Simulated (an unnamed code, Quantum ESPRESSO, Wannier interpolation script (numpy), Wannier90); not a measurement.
# 1T TaSSe monolayer in the unnamed code and in Quantum ESPRESSO with Wannier90, part 3 of 3

Aim: run one cell of 1T TaSSe monolayer through two programs and see how far the Hall conductivities agree.

unnamed code, and Quantum ESPRESSO with Wannier90; PBE, plane waves, spinors with spin–orbit coupling; Wannier interpolation.

So far. Step 7 (Berry-phase sums): On the meshes from coarse to fine the spin Hall component z:xy at 100 K reads -0.052, -0.141 and -0.143 (hbar/e) e²/h. The last step changes it by about 1 %. Step 8 (Self-consistent run, Quantum ESPRESSO): The run, held to time reversal, converged; its Fermi energy lies at 1.20 eV on this program's zero.

**12. Berry-phase sums**

Level of this step: Wannier interpolation of PBE plane-wave DFT on spinors with spin-orbit coupling, PseudoDojo norm-conserving fully relativistic potentials; rigid bands, intrinsic parts (Wannier interpolation script (numpy)).

The same sums are made on Wannier90's model.

A script takes Wannier90's subspace and gauge as they are, with no iterations of its own, and reads the exact spin matrices. Pairs of states closer than 0.02 eV are damped in the spin and orbital sums (the key broadening serves the optics alone). Meshes are rounded to multiples of the Wannier mesh, and the results are averaged over the point group, which imposes its zeros and equalities. The cell holds 16.2 Å along the normal, vacuum included. Logs give S/cm of that cell; tables and results give the sheet's conductance, and components with a current or field along the normal have no meaning.

The input, berry.in:

```
seed = w
model = wannier90
reduce_mesh = true
fermi_energy = 1.19540
temperature = 100
threads = 4
electrons = 17
meshes = 55 55 1  115 115 1  175 175 1
outer_window = -13.65 21.75
frozen_window = -13.65 4.2
broadening = 0.1
plane = -0.5 -0.5 -0.0  1 0 0  0 1 0
plane_points = 61
node_window = 0.2
node_mesh = 14
```

Launch:

```bash
$ python berry.py berry.in
```

The log of the run:

```text
Wannier interpolation of Berry-phase quantities

 bands 94, functions 28, k-points 25 (5 5 1), neighbours 8
 states in the outer window: 76 to 92; frozen: 22 to 22
 subspace: Omega_I = 32.6958 A^2 [...]; least singular value of the projections 2.31e-01; [...]; share on the trial orbitals 0.9334
 total spread 45.5228 A^2
   n      centre (A)                     spread (A^2)
   1    0.0000    0.0000    7.4896     2.4672
   2    0.0000    0.0000    7.4896     2.4672
   3    0.0000    0.0000    8.1487     1.9006
   4    0.0000    0.0000    8.1487     1.9006
   5    0.0000   -0.0379    8.0746     1.4927
   6    0.0000   -0.0379    8.0746     1.4927
[...]
sums are averaged over 12 operations of the point group (6 with time reversal)
 Fermi level of the model for 17 electrons at 100 K: 1.1939 eV (-2 meV from the typed one)
 model ready after 1 s

 anomalous Hall conductivity at the Fermi level (S/cm)
   mesh            T = 0: yz          zx          xy    |  T: yz          zx          xy       seconds   points summed
   55   55    1          0.0         0.0         0.0  |         0.0         0.0         0.0       1.0      3025
  115  115    1          0.0         0.0         0.0  |         0.0         0.0         0.0       0.4      1400
  175  175    1          0.0         0.0         0.0  |         0.0         0.0         0.0       0.9      3000
 mesh 55 55 1: spin Hall z:xy x:yz y:zx      -9.0       2.6      -9.1; orbital      24.9      56.0     -44.1; Nernst   0.000   0.000   0.000
 mesh 115 115 1: spin Hall z:xy x:yz y:zx      -9.5       2.3      -8.9; orbital      22.5      55.9     -46.7; Nernst   0.000   0.000   0.000
 mesh 175 175 1: spin Hall z:xy x:yz y:zx      -6.7       2.6      -9.0; orbital      23.0      55.9     -49.6; Nernst   0.000   0.000   0.000
 largest part removed by the averaging on the shifted mesh 55 55 1 (noise of model and mesh): ahc 8, shc 20, ohc 6

 at the Fermi level, T = 100 K: states below 17.000, density of states 1.625 /eV a cell
[...]
plasma energies xx yy zz (eV):    3.136    3.136    0.000
[...]
spin Hall conductivity ((hbar/e) S/cm); rows current, columns field
   x       171.3        0.0        0.0
             0.0     -171.3        2.6
             0.0        9.0        0.0
   y         0.0     -171.3       -2.6
          -171.3        0.0        0.0
            -9.0        0.0        0.0
   z         0.0       -6.7        0.0
             6.7        0.0        0.0
             0.0        0.0        0.0
 orbital (atom-centred) Hall conductivity ((hbar/e) S/cm); rows current, columns field
   x      -167.4        0.0        0.0
             0.0      167.4       55.9
             0.0       49.6        0.0
   y         0.0      167.4      -55.9
           167.4        0.0        0.0
           -49.6        0.0        0.0
   z         0.0       23.0        0.0
           -23.0        0.0        0.0
             0.0        0.0        0.0
 Berry curvature dipole D_ab:   0.0000   0.0049   0.0000  -0.0049   0.0000   0.0000   0.0000   0.0000   0.0000

[...]
curvature map on 61 x 61 points: largest |Omega| x y z (A^2)        2.3        2.1        7.9

 touching points of neighbouring bands within 0.2 eV: 4 found (0 s; the search isn't exhaustive)
    k (fractional)              lower band  E-EF (eV)  Chern number
   0.0000   0.0000   0.0000       17       0.009 line or unresolved
   0.0000   0.0018   0.0000       19       0.146 line or unresolved
   0.0000  -0.1452   0.0000       17      -0.020 line or unresolved
   0.0000   0.1452   0.0000       17      -0.020 line or unresolved

 done after 5 s
```

Elapsed: 5.1 s, on 4 threads of AMD EPYC 9R14 (Zen 4), shared host; peak memory 0.19 GiB.

The model follows the run's bands within 1.5 eV of the Fermi energy to 14 meV r.m.s. and 54 meV at worst, inside the 50 and 400 meV that were set as limits.

On the meshes from coarse to fine the spin Hall component z:xy at 100 K reads -0.038, -0.040 and -0.028 (hbar/e) e²/h. The value is small, and the last step changes it by about 0.01.

**13. The two chains compared**

Potentials: PAW in the unnamed code, norm-conserving in Quantum ESPRESSO. Cutoffs 420 and 993.2 eV, self-consistent meshes 7×7×1 and 7×7×1, smearing 0.05 and 0.05 eV.

```
                                              quantity  unnamed  Quantum ESPRESSO
                spin Hall conductivity ((hbar/e) e²/h)   -0.143            -0.028
miss along the path near the Fermi energy, r.m.s. (eV)  0.02198            0.0144
```

The runs together. Spin Hall conductivity against shift of the Fermi energy, zero at the neutral filling; values in (hbar/e) e²/h:

```
shift of the Fermi energy (eV)  unnamed  Quantum ESPRESSO
                         -1.50   0.363             0.398
                         -1.40   0.401             0.402
                         -1.30     0.4             0.411
                         -1.20   0.381             0.418
                         -1.10   0.377             0.417
                         -1.00   0.438             0.541
                         -0.90   0.675             0.728
                         -0.80   0.745             0.803
                         -0.65   0.729             0.771
                         -0.55   0.667             0.713
                         -0.45   0.575             0.625
                         -0.35   0.354             0.431
                         -0.25    0.32             0.384
                         -0.15   0.197             0.291
                         -0.05  -0.005             0.094
                          0.00  -0.143            -0.028
                          0.05  -0.401            -0.281
                          0.15  -0.507            -0.478
                          0.25   -0.13            -0.033
                          0.35   -0.02            -0.011
                          0.45  -0.027            -0.036
                          0.55  -0.131            -0.262
                          0.65  -0.206            -0.427
                          0.80  -0.436            -0.712
                          0.90  -0.714             -1.04
                          1.00   -1.21             -1.36
                          1.10   -1.34             -1.49
                          1.20   -1.28             -1.40
                          1.30   -1.06            -0.649
                          1.40  -0.315             -0.77
                          1.50  -0.707            -0.858
```

**14. Summary of results**

- spin Hall conductivity, the unnamed code: -0.143 (hbar/e) e²/h
- spin Hall conductivity, Quantum ESPRESSO: -0.028 (hbar/e) e²/h

The spin Hall conductivities, -0.143 and -0.028, differ by 80 % of the larger, more than the last mesh step of either sum. The cause can lie in the models or in the self-consistent states themselves; these runs don't tell which. In doubt for the unnamed code: the spin Hall value (on the coarsest mesh the averaging over the point group removed a part that isn't small against it; on a common mesh the model from a second program gives -0.0281 against -0.143 for one component). In doubt for Quantum ESPRESSO: the spin Hall value (on the coarsest mesh the averaging over the point group removed a part that isn't small against it; on a common mesh the model from a second program gives -0.143 against -0.0281 for one component). Over the scan the two curves (z:xy) lie furthest apart at a shift of 1.40 eV (-0.315 against -0.77), which is 31 % of the larger curve's peak. Both models are summed by one script on like meshes, so this tests the states and the Wannier functions, not the sum. The spin operators differ too: projected for the unnamed code, exact for Quantum ESPRESSO. The orbital Hall values in the logs, -0.027 and 0.096, use the same shells but different trial orbitals. Only the intrinsic part is computed; wherever there are carriers, scattering adds side-jump and skew parts of either sign.

[Logs and program files are shortened in this print: banners, set-up blocks, solver, clock and traceback lines can be left out without a mark of their own.]

[Logs are printed without paths, hosts, clocks, repeated set-up lines and the standing remarks that a program may print on its own settings, such as how far it seeks lower states.]

[Hosts, paths, dates, database ids (printed as entryN), source tags and the programs' standing remarks are cut or masked in the printed files.]

[Where a cell is said to come from a database of computed structures, the database is the Materials Project.]

[Lattice constants of own cells that a recipe calls measured were typed without a cited source.]

[This study's Quantum ESPRESSO runs used version 7.5.]
